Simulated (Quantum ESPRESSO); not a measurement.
# Dipole at the next field: 1T-SnSSe, 1 layer

Method. Quantum ESPRESSO 7.5, PBE, SG15 norm-conserving; sawtooth field along the normal with dipole correction, ions clamped, threshold 1e-9 Ry; cell area 12.414 Å².

```
field (V/Å)  dipole (e Å a cell)
          0             −0.02373
        0.1              0.01072
        0.2              0.04530
```

To predict: What is the dipole at 0.3 V/Å, and what electrostatic thickness 4πα/A follows from the rows?

**Worked estimate.** The slope is (0.04530 − (−0.02373))/0.2 = 0.3452 e Å²/V, so 4πα/A = 180.95 × 0.3452/12.414 = 5.03 Å. Linear response gives p = −0.02373 + 0.3452 × (0.3) = 0.07981 e Å; a parabola through the three rows gives 0.08001.

**Check.** p = 0.07990 e Å. The line misses by 0.1 % of the induced dipole and the parabola by 0.1 %. The response is linear over this range.

Caveats: Electrons alone respond; local and semilocal functionals tend to overscreen.

Wall times in the study that this comes from, which may hold more runs than are used here (Quantum ESPRESSO's pw.x, SCF, PBE, SnSeS, 3 atoms, k-mesh 12×12×1, cutoff 60 Ry): 4 runs, 59 to 68 s each, on 4 MPI ranks of Arm Neoverse V2, shared host.

[Logs are printed without paths, hosts, clocks, repeated set-up lines and the standing remarks that a program may print on its own settings, such as how far it seeks lower states.]
